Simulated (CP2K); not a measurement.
The O K edge of trioxane was computed by TDDFT (CP2K XAS_TDP, aug-cc-pVDZ, TDA) at these levels: PBE, PBEh(45%) and PBEh(45%) + GW2X. The first three lines of O2 (bonded to 2 C) with a strength over 0.0015, energy in eV and strength:

| run | first | second | third |
| --- | --- | --- | --- |
| 1 | 512.30 (0.002) | 514.07 (0.002) | 514.61 (0.002) |
| 2 | 536.99 (0.015) | 537.63 (0.012) | 537.68 (0.002) |
| 3 | 532.08 (0.015) | 532.72 (0.012) | 532.77 (0.002) |

Which run is which?

Run 1: PBE (0 % exact exchange). Run 2: PBEh(45%) + GW2X (45 % exact exchange). Run 3: PBEh(45%) (45 % exact exchange). Self-interaction lifts the core level, so the uncorrected lines rise with the share of exact exchange. The GW2X run keeps the spacings of its parent: 0.64 eV between the first two lines in run 2, 0.64 eV in run 3. Its shift is +4.91 eV, since the Kohn–Sham level at this share of exchange lies that far above the quasiparticle level.

Run times and hardware (CP2K, core-level spectrum, C3H6O3, 12 atoms, basis aug-cc-pVDZ), all on 2 threads of Arm Neoverse V2, shared host:

| level | runs | wall time |
| --- | --- | --- |
| PBEh(45%), all-electron | 2 | 20 to 49 s each |
| PBE, all-electron | 1 | 24 s |

[Hosts, paths, dates, database ids (printed as entryN), source tags and the programs' standing remarks are cut or masked in the printed files.]
